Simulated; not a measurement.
**Simulated STM of Co monolayer on Ru(0001), started antiferromagnetic**

What would an STM show on Co monolayer on Ru(0001), started antiferromagnetic at several biases?

Method: plane-wave DFT, PBE, built-in PAW, in the first sound run; inputs show where later runs differ.

In doubt: warnings of the run leave room for a lower electronic state, so energies may not be the lowest and differences between runs may mislead.

## (1) Set-up

The cell holds 10 atoms: 8 Ru and 2 Co. Cell: a = 5.400 Å, b = 2.700 Å, c = 25.378 Å, α = 90.0°, β = 90.0°, γ = 60.0°. Vacuum lies along c.

## (2) Relaxation

The structure is relaxed first, because levels and dipoles at a surface follow the positions of the outer atoms.

File input.yaml:

```yaml
crystal:
  lattice:
    - [5.4, 0.0, 0.0]
    - [1.35, 2.3382685902, 0.0]
    - [0.0, 0.0, 25.3778410959]
  atoms:
    - { symbol: Ru, position: [0.0, 0.0, 0.3349378684] }
    - { symbol: Ru, position: [0.5, 0.0, 0.3349378684] }
    - { symbol: Ru, position: [0.33333333, 0.66666667, 0.4192003551] }
    - { symbol: Ru, position: [0.83333333, 0.66666667, 0.4192003551] }
    - { symbol: Ru, position: [0.0, 0.0, 0.5034628419] }
    - { symbol: Ru, position: [0.5, 0.0, 0.5034628419] }
    - { symbol: Ru, position: [0.33333333, 0.66666667, 0.5877253287] }
    - { symbol: Ru, position: [0.83333333, 0.66666667, 0.5877253287] }
    - { symbol: Co, position: [0.0, 0.0, 0.6650621316], spin: 3.0 }
    - { symbol: Co, position: [0.5, 0.0, 0.6650621316], spin: -3.0 }
magnetization:
  spin_polarized: true
kpoints:
  mp_grid: { grid: [6, 12, 1] }
hamiltonian:
  xc: pbe
scf:
  occupations: { method: fermi_dirac, width: 0.1 }
  convergence: { dr2_threshold: 1.0e-08 }
efield:
  axis: 3
  dipole_correction: true
  ramp_position: 0.97
  ramp_width: 0.06
relax:
  f_tol: 0.015
  max_steps: 90
  constraints: [{ sites: [0, 1, 2, 3] }]
output:
  write_potential: true
  write_density: true
  volumetric_format: npy
```

Launch:

```sh
> dft run input.yaml --threads 4 --pin off --max-ram 6144MiB --backend cpu --events-out ev --progress --plain --runs-dir out
```

Numbers of over 12 decimals in the logs are rounded to 6 here.

Log:

```text
Engine: dft, aarch64-unknown-linux-gnu
Pseudopotentials: kind: paw
Pseudopotential: Ru, paw, valence charge 16, recommended cutoff 420 eV (normal), Ru.paw
Pseudopotential: Co, paw, valence charge 17, recommended cutoff 420 eV (normal), Co.paw
Functional definition: PBE
  parameter kappa = 0.804
  parameter beta = 0.066725
  exchange = pbe_x(kappa = kappa, mu = beta*pi^2/3)
  correlation = pbe_c(beta = beta)
Crystal: 10 atoms, lattice volume = 320.437 Å³
Basis set: ecut = 420 eV, 6271 PW (Γ), exchange–correlation on 80×40×360 points (8 copies of the dense FFT grid, shifted against one another)
Bands: 101, of which v1, the nominal top of the filled ones, is band 81 counted from 1 (80 counted from 0)
Symmetry: 2 space group operations
k-points: 25 of 72 (time reversal used)
Non-local potential: Ru, projectors of the file, l = 0: 3, l = 1: 2, l = 2: 2, l = 3: 1
Non-local potential: Co, projectors of the file, l = 0: 3, l = 1: 2, l = 2: 3, l = 3: 1
PAW form: soft (Blöchl's): semilocal exchange-correlation on the pseudo side does not see the compensation charge
PAW one-centre angular grid: Ru, 590 points (default); XC on 64 Gauss nodes
PAW one-centre angular grid: Co, 590 points (default); XC on 64 Gauss nodes
Initial density: superposition of atomic densities (neutral atoms: chi_scale 0, normalization atom)
Starting moments: Σ|m| = 6 μB on 2 of 10 sites
Initial wavefunctions: pseudopotential atomic-orbital guess
Functional: x = pbe(κ = 0.804, μ = 0.219515), c = pbe(β = 0.066725)
SCF iter   1: F=—  HF=-57280.652973 eV  |F-HF|=—  |Δ(HF+E_count)|=         —  Δρ=4.01e-2 (↑4.01e-2 ↓4.01e-2)  dr2=3.68e1  dr2_m=8.08e-1  M=0.000 μB ∫|m|=5.090 μB  β_m=0.30  ethr=3.10e-3  p=-0.000 e·Å  D=-3.12e-7 V/Å  ΔV_dip=0.00 eV  dr2_dipole=7.92e0  V_vac-E_F(+/−)=6.04/6.04 eV  ⟨swp⟩=8.0  Hψ=22335  notcnv=0  defer=41
Mixer restart at iter 1: flushing history
efield: sawtooth ramp at fractional position 0.9700 (set: `efield.ramp_position`, or a place that a band, a saddle search or an elastic batch's reference lends), width 0.0600; the density the first Hamiltonian is built on has a dipole p = -0.000 e·Å; the dipole correction subtracts the counter field D = -3.12e-7 V/Å, which shifts the + side's vacuum level by +0.00 eV against the − side's; the planar-averaged density in the ramp window peaks in size at 9.2e-6 e/Å³
preconditioner: auto → LDOS  [metal: Δε(μ)=0.013 eV  Ē_g=5.633 eV  σ=0.100 eV  W_gap=0.03  n_scr=62 (ndim 8)  ℏωp=18.8 eV  f_vac=0.530  D(μ)=11.92/eV (n_scr^D=72)]
spin=Collinear: LDOS preconditioning applied to the charge; magnetization (m = ρ↑ − ρ↓) channel mixes plain (no charge-response kernel on spin).
SCF iter   2: F=—  HF=-57276.685543 eV  |F-HF|=—  |Δ(HF+E_count)|=    3.97e0  Δρ=2.20e-2 (↑2.20e-2 ↓2.20e-2)  dr2=9.17e0  dr2_m=5.90e-1  M=-0.000 μB ∫|m|=4.974 μB  β_m=0.42  ethr=3.10e-3  p=0.010 e·Å  D=5.86e-3 V/Å  ΔV_dip=-0.15 eV  dr2_dipole=2.18e0  V_vac-E_F(+/−)=5.62/5.77 eV  ⟨swp⟩=2.3  Hψ=9617  notcnv=0  defer=78
density mixer auto → msr1: a metal under ldos (density of states about μ 2.42 of a free-electron gas's, 62 screened modes)
SCF iter   3: F=—  HF=-57276.792783 eV  |F-HF|=—  |Δ(HF+E_count)|=   1.07e-1  Δρ=1.26e-2 (↑1.25e-2 ↓1.26e-2)  dr2=2.80e-1  dr2_m=3.89e-1  M=0.000 μB ∫|m|=4.706 μB  β_m=0.62  ethr=3.10e-3  p=0.028 e·Å  D=1.57e-2 V/Å  ΔV_dip=-0.40 eV  dr2_dipole=3.63e-2  V_vac-E_F(+/−)=5.09/5.49 eV  ⟨swp⟩=2.7  Hψ=8710  notcnv=0  defer=78
SCF iter   4: F=—  HF=-57277.360615 eV  |F-HF|=—  |Δ(HF+E_count)|=         —  Δρ=1.91e-2 (↑1.91e-2 ↓1.91e-2)  dr2=4.12e-1  dr2_m=9.95e-1  M=0.000 μB ∫|m|=3.827 μB  β_m=0.62  ethr=1.73e-4  p=0.025 e·Å  D=1.40e-2 V/Å  ΔV_dip=-0.36 eV  dr2_dipole=4.92e-2  V_vac-E_F(+/−)=4.88/5.23 eV  ⟨swp⟩=2.9  Hψ=8965  notcnv=0  defer=68
SCF iter   5: F=—  HF=-57277.415110 eV  |F-HF|=—  |Δ(HF+E_count)|=   5.45e-2  Δρ=7.24e-3 (↑7.24e-3 ↓7.24e-3)  dr2=8.03e-2  dr2_m=1.41e-1  M=-0.000 μB ∫|m|=3.660 μB  β_m=0.80  ethr=1.73e-4  p=0.030 e·Å  D=1.70e-2 V/Å  ΔV_dip=-0.43 eV  dr2_dipole=4.95e-3  V_vac-E_F(+/−)=4.64/5.07 eV  ⟨swp⟩=2.1  Hψ=8262  notcnv=0  defer=68
SCF iter   6: F=—  HF=-57277.412526 eV  |F-HF|=—  |Δ(HF+E_count)|=   2.58e-3  Δρ=1.85e-3 (↑1.85e-3 ↓1.85e-3)  dr2=3.84e-2  dr2_m=7.04e-3  M=-0.000 μB ∫|m|=3.526 μB  β_m=0.66  ethr=4.96e-5  p=0.037 e·Å  D=2.09e-2 V/Å  ΔV_dip=-0.53 eV  dr2_dipole=1.22e-2  V_vac-E_F(+/−)=4.56/5.09 eV  ⟨swp⟩=2.1  Hψ=10145  notcnv=0  defer=74
SCF iter   7: F=—  HF=-57277.406518 eV  |F-HF|=—  |Δ(HF+E_count)|=   6.01e-3  Δρ=6.74e-4 (↑6.72e-4 ↓6.74e-4)  dr2=1.48e-3  dr2_m=1.05e-3  M=-0.000 μB ∫|m|=3.522 μB  β_m=0.77  ethr=2.37e-5  p=0.034 e·Å  D=1.92e-2 V/Å  ΔV_dip=-0.49 eV  dr2_dipole=5.47e-4  V_vac-E_F(+/−)=4.57/5.06 eV  ⟨swp⟩=2.1  Hψ=7583  notcnv=0  defer=70
SCF iter   8: F=—  HF=-57277.407328 eV  |F-HF|=—  |Δ(HF+E_count)|=   8.10e-4  Δρ=2.51e-4 (↑2.47e-4 ↓2.51e-4)  dr2=8.14e-4  dr2_m=4.12e-5  M=-0.000 μB ∫|m|=3.500 μB  β_m=0.71  ethr=9.12e-7  p=0.033 e·Å  D=1.89e-2 V/Å  ΔV_dip=-0.48 eV  dr2_dipole=9.75e-6  V_vac-E_F(+/−)=4.57/5.05 eV  ⟨swp⟩=2.9  Hψ=9861  notcnv=0  defer=70
SCF iter   9: F=—  HF=-57277.407308 eV  |F-HF|=—  |Δ(HF+E_count)|=   1.98e-5  Δρ=9.85e-5 (↑9.60e-5 ↓9.85e-5)  dr2=7.23e-5  dr2_m=1.21e-5  M=-0.000 μB ∫|m|=3.497 μB  β_m=0.75  ethr=5.02e-7  p=0.033 e·Å  D=1.87e-2 V/Å  ΔV_dip=-0.48 eV  dr2_dipole=2.80e-6  V_vac-E_F(+/−)=4.58/5.06 eV  ⟨swp⟩=2.0  Hψ=7380  notcnv=0  defer=70
SCF iter  10: F=—  HF=-57277.407306 eV  |F-HF|=—  |Δ(HF+E_count)|=   2.25e-6  Δρ=5.49e-5 (↑5.49e-5 ↓5.44e-5)  dr2=2.57e-5  dr2_m=3.02e-6  M=-0.000 μB ∫|m|=3.495 μB  β_m=0.69  ethr=4.46e-8  p=0.033 e·Å  D=1.86e-2 V/Å  ΔV_dip=-0.47 eV  dr2_dipole=1.60e-8  V_vac-E_F(+/−)=4.59/5.06 eV  ⟨swp⟩=2.8  Hψ=10278  notcnv=0  defer=70
SCF iter  11: F=—  HF=-57277.407311 eV  |F-HF|=—  |Δ(HF+E_count)|=   5.03e-6  Δρ=4.04e-5 (↑4.04e-5 ↓4.00e-5)  dr2=1.76e-5  dr2_m=3.70e-6  M=-0.000 μB ∫|m|=3.494 μB  β_m=0.70  ethr=1.59e-8  p=0.033 e·Å  D=1.85e-2 V/Å  ΔV_dip=-0.47 eV  dr2_dipole=5.02e-6  V_vac-E_F(+/−)=4.59/5.06 eV  ⟨swp⟩=2.8  Hψ=8213  notcnv=0  defer=70
SCF iter  12: F=—  HF=-57277.407312 eV  |F-HF|=—  |Δ(HF+E_count)|=   1.70e-6  Δρ=1.31e-5 (↑1.31e-5 ↓1.29e-5)  dr2=2.02e-6  dr2_m=3.00e-7  M=-0.000 μB ∫|m|=3.493 μB  β_m=0.75  ethr=1.09e-8  p=0.033 e·Å  D=1.85e-2 V/Å  ΔV_dip=-0.47 eV  dr2_dipole=8.77e-7  V_vac-E_F(+/−)=4.59/5.06 eV  ⟨swp⟩=2.3  Hψ=7394  notcnv=0  defer=70
[...]
SCF iter   6: F=—  HF=-57277.412109 eV  |F-HF|=—  |Δ(HF+E_count)|=   6.08e-7  Δρ=3.01e-6 (↑2.98e-6 ↓3.01e-6)  dr2=5.40e-7  dr2_m=7.61e-9  M=-0.000 μB ∫|m|=3.520 μB  β_m=0.82  ethr=3.57e-11  p=0.032 e·Å  D=1.81e-2 V/Å  ΔV_dip=-0.46 eV  dr2_dipole=2.67e-7  V_vac-E_F(+/−)=4.60/5.06 eV  ⟨swp⟩=3.0  Hψ=11541  notcnv=0  defer=72
SCF iter   7: F=—  HF=-57277.412109 eV  |F-HF|=—  |Δ(HF+E_count)|=   4.72e-8  Δρ=1.83e-6 (↑1.83e-6 ↓1.81e-6)  dr2=3.17e-7  dr2_m=4.23e-9  M=-0.000 μB ∫|m|=3.520 μB  β_m=0.70  ethr=3.57e-11  p=0.032 e·Å  D=1.81e-2 V/Å  ΔV_dip=-0.46 eV  dr2_dipole=1.73e-7  V_vac-E_F(+/−)=4.60/5.06 eV  ⟨swp⟩=2.2  Hψ=9030  notcnv=0  defer=72
SCF iter   8: F=—  HF=-57277.412109 eV  |F-HF|=—  |Δ(HF+E_count)|=   5.96e-8  Δρ=9.08e-7 (↑9.08e-7 ↓8.86e-7)  dr2=9.74e-9  dr2_m=8.12e-10  M=0.000 μB ∫|m|=3.520 μB  β_m=0.69  ethr=3.57e-11  p=0.032 e·Å  D=1.81e-2 V/Å  ΔV_dip=-0.46 eV  dr2_dipole=1.80e-9  V_vac-E_F(+/−)=4.60/5.06 eV  ⟨swp⟩=2.1  Hψ=6866  notcnv=0  defer=72
SCF iter   9: F=—  HF=-57277.412109 eV  |F-HF|=—  |Δ(HF+E_count)|=   5.28e-9  Δρ=1.41e-6 (↑1.41e-6 ↓1.29e-6)  dr2=8.71e-8  dr2_m=1.31e-9  M=0.000 μB ∫|m|=3.519 μB  β_m=0.74  ethr=6.01e-12  p=0.032 e·Å  D=1.81e-2 V/Å  ΔV_dip=-0.46 eV  dr2_dipole=3.77e-8  V_vac-E_F(+/−)=4.60/5.06 eV  ⟨swp⟩=2.7  Hψ=10169  notcnv=0  defer=72
SCF iter  10: F=—  HF=-57277.412109 eV  |F-HF|=—  |Δ(HF+E_count)|=   1.67e-9  Δρ=1.21e-6 (↑1.21e-6 ↓1.19e-6)  dr2=3.93e-8  dr2_m=8.34e-10  M=-0.000 μB ∫|m|=3.520 μB  β_m=0.87  ethr=6.01e-12  p=0.032 e·Å  D=1.81e-2 V/Å  ΔV_dip=-0.46 eV  dr2_dipole=1.43e-8  V_vac-E_F(+/−)=4.60/5.06 eV  ⟨swp⟩=2.0  Hψ=6491  notcnv=0  defer=72
SCF iter  11: F=—  HF=-57277.412109 eV  |F-HF|=—  |Δ(HF+E_count)|=  5.09e-11  Δρ=1.06e-6 (↑1.06e-6 ↓9.72e-7)  dr2=4.13e-8  dr2_m=7.22e-10  M=-0.000 μB ∫|m|=3.520 μB  β_m=0.70  ethr=6.01e-12  p=0.032 e·Å  D=1.81e-2 V/Å  ΔV_dip=-0.46 eV  dr2_dipole=1.73e-8  V_vac-E_F(+/−)=4.60/5.06 eV  ⟨swp⟩=1.8  Hψ=6747  notcnv=0  defer=72
SCF iter  12: F=-57277.412109 eV  HF=-57277.412109 eV  |F-HF|=3.44e-9  |Δ(HF+E_count)|=  1.89e-10  Δρ=2.25e-7 (↑2.25e-7 ↓2.17e-7)  dr2=2.67e-9  dr2_m=5.37e-11  M=0.000 μB ∫|m|=3.520 μB  ethr=6.01e-12  p=0.032 e·Å  D=1.81e-2 V/Å  ΔV_dip=-0.46 eV  dr2_dipole=9.87e-10  V_vac-E_F(+/−)=4.60/5.06 eV  ⟨swp⟩=7.1  Hψ=29416  notcnv=0
SCF 4 converged in 12 iterations: F = -57277.412109 eV  dr2 = 2.67e-9
relax step   4: F+E_penalty+E_count = -57277.41210948 eV  Δ(F+E_penalty+E_count) = -4.092e-5 eV  max|allowed force component| = 3.493e-3 eV/Å  Δτ_max = 0.0023 Å  (12 SCF iters, accepted)
NSCF: frozen V_eff on 25 k-points
the band table was solved once a step of the walk had ended and its energy, with any forces and stress, was formed, with the checks that follow a solve (24031 applications of the Hamiltonian). They found nothing against the state; the energy, forces and stress were not computed again (output.eigenvalues in the input reference)
WARN: The output density's exchange-correlation potential varies sharply where the density is thin. Do not read a vacuum level from v_tot or v_xc, or from such a field of the output density. On a cell that repeats whose density bears no net charge and no dipole along the vacuum's axis use v_es (v_loc + v_h of the components); under efield.dipole_correction with no amplitude use v_es + v_field, which holds any externa [...]
WARN: an SCF from ferromagnetic starting moments (0.00, 0.00, 0.00, 0.00, 0.00, 0.00, 0.00, 0.00, -3.00, -3.00 Bohr magnetons, atom by atom) was not made, by what the run has read of turns of its moments that order reads lower: the deck asks for what bars it, or types moments that do (magnetization.spin_polarized, in the input reference, names some of the keys), or the run goes by scf.lower_state_search: light, the default, which as a rule tries one only behind a close that has lost an order of both signs, or on which an open d or half-filled 4f shell of a PAW file has lost a moment that was set nearer to Hund's than to what is left; [rest of the remark cut]
SCF converged after 12 iterations
Magnetization: 0.0000 μB (81.0000 up, 81.0000 down)
Absolute magnetization: 3.5232 μB (∫|ρ↑−ρ↓|, with the PAW one-centre terms)
Spin contamination: 1.3543 ħ² per cell (⟨S²⟩ above its minimum at these occupations)
Per-site moments (μB) at R_I (Å): [(0.010479, 1.091587), (-0.010479, 1.091587), (0.011835, 1.091587), (-0.011835, 1.091587), (0.030526, 1.092800), (-0.030526, 1.092800), (-0.039833, 1.036584), (0.039833, 1.036584), (1.494712, 1.036584), (-1.494710, 1.036584)]
Free energy (F): -57277.412109 eV
Harris-Foulkes:  -57277.412109 eV  (|F-HF|=3.44e-9)
Internal energy: -57276.985977 eV  (E = F + TS)
E sigma→0 (E₀):  -57277.199043 eV
Entropy (-TS):   -0.426133 eV (-42.613 meV/atom)
Fermi energy:    6.464324 eV
Dipole field:    D = 0.018095 V/Å  (p = 0.032044 e·Å, saw-weighted, corrected)
Work function:   Φ+ = 4.5981 eV   Φ− = 5.0573 eV
Levels:          The Fermi level and band energies are counted from a zero that moves with the ramp; work functions are not
--- Per-component energies (eV) ---
  E_band       = -3494.636526
  E_kinetic    = 5009.555789
  E_local      = -290519.390710  (includes V_loc(G=0)·N_el)
  E_nonlocal   = 3661.742127
  E_hartree    = 141712.644036
  E_xc         = -1834.569290
  E_vxc        = -2313.369191  (∫ρ·V_xc dr)
  E_paw        = -30720.507773  (= ΣΔE_a)
  E_vpaw       = -2758.108443  (= ΣTr[D̂ρ^β])
  E_aug_tail   = -0.001388  (compensation charges beyond the density's cutoff)
  E_efield     = 0.000290  (sawtooth field / dipole correction)
  E_vefield    = -0.349933  (∫n·V_field dr)
  E_ewald      = 115413.540942
  E_smearing   = -0.426133  (= −TS)
  E_closure    = 0.000000  (closes the sum)
  Σ components = -57277.412109   (vs F -57277.412109, Δ=0.00e0)
--- Forces (eV/Å), atoms counted from 1 ---
  atom   1  Ru    -0.00084816     0.00048969     0.47972039
  atom   2  Ru    -0.00084799     0.00048958     0.47972064
  atom   3  Ru     0.00071207    -0.00041112    -0.48076583
  atom   4  Ru     0.00071220    -0.00041119    -0.48076626
  atom   5  Ru    -0.00111864     0.00064585     0.00291030
  atom   6  Ru    -0.00111831     0.00064566     0.00290999
  atom   7  Ru     0.00349160    -0.00201588     0.00071431
  atom   8  Ru     0.00349326    -0.00201683     0.00071150
  atom   9  Co    -0.00223734     0.00129173    -0.00258513
  atom  10  Co    -0.00223831     0.00129229    -0.00257397
  max |Σ_I F_I| component: 4.08e-6 eV/Å
--- Band table (eV; the first three rows and the last of 50) ---
  k-point 0 ↑: bands = [... 77 lower, 6.0502, 6.0702, 6.6328, 6.7200, 6.7428, 6.8099, 6.8433, 6.9205, ... 16 higher]
  k-point 1 ↑: bands = [... 77 lower, 5.9395, 6.0195, 6.1716, 6.3067, 6.4356, 6.6008, 6.7114, 6.7907, ... 16 higher]
  k-point 2 ↑: bands = [... 77 lower, 5.4989, 5.6150, 5.7679, 5.8761, 6.0306, 6.3790, 6.5703, 6.6761, ... 16 higher]
  k-point 24 ↓: bands = [... 77 lower, 6.1582, 6.2832, 6.4898, 6.5285, 6.7787, 6.8251, 7.2794, 7.4342, ... 16 higher]
--- Relaxed structure (4 steps of the walk, 4 accepted, 0 SCFs on fresh bases) ---
  F+E_penalty+E_count = -57277.41210948 eV   max|allowed force component| = 3.493e-3 eV/Å
  atoms:
    - { symbol: Ru, position: [0.0, 0.0, 0.334938] }
    - { symbol: Ru, position: [0.5, 0, 0.334938] }
    - { symbol: Ru, position: [0.33333333, 0.666667, 0.419200] }
    - { symbol: Ru, position: [0.833333, 0.666667, 0.419200] }
    - { symbol: Ru, position: [0.000359408, -0.000359408, 0.504186] }
    - { symbol: Ru, position: [0.500359, -0.000359424, 0.504186] }
    - { symbol: Ru, position: [0.333161, 0.666839, 0.588663] }
    - { symbol: Ru, position: [0.833161, 0.666839, 0.588663] }
    - { symbol: Co, position: [0.000732137, -0.000732137, 0.666461] }
    - { symbol: Co, position: [0.500732, -0.000732136, 0.666461] }
```

Elapsed: 4.7 min, on 4 threads of Arm Neoverse V1, shared host; peak memory 1.7 GiB; 19 min of CPU time.

Step by step:

```csv
step,energy less that of the first step (eV),largest force component (eV/Å)
1,0.0000,0.0946
2,-0.0033,0.0921
3,-0.0048,0.0228
4,-0.0048,0.0035
```

Forces are held to the 2 operations that the run works with; a distortion that breaks them can't arise in this run.

The atoms that moved most (Å):

```csv
atom,dx,dy,dz,length
Co9,0.003,-0.002,0.035,0.036
Co10,0.003,-0.002,0.035,0.036
Ru8,-0.001,0.000,0.024,0.024
Ru7,-0.001,0.000,0.024,0.024
Ru6,0.001,-0.001,0.018,0.018
Ru5,0.001,-0.001,0.018,0.018
```

Numbers from this step:

* energy at zero smearing: -57277.1990 eV
* work function, upper face: 4.598 eV
* work function, lower face: 5.057 eV
* dipole along the normal: 0.03204 e·Å
* step between the vacuum levels: -0.4592 eV

Site moment by atom:

```csv
atom,site moment (μB)
Ru1,0.01
Ru2,-0.01
Ru3,0.01
Ru4,-0.01
Ru5,0.03
Ru6,-0.03
Ru7,-0.04
Ru8,0.04
Co9,1.49
Co10,-1.49
```

The relaxation took 4 steps and lowered the energy by 0.0048 eV; the largest force on the free atoms ends at 0.0035 eV/Å.

The work function of the upper face is 4.60 eV.

(Part 1 of 3 ends here.)

[Logs are printed without paths, hosts, clocks, repeated set-up lines and the standing remarks that a program may print on its own settings, such as how far it seeks lower states.]

[Hosts, paths, dates, database ids (printed as entryN), source tags and the programs' standing remarks are cut or masked in the printed files.]
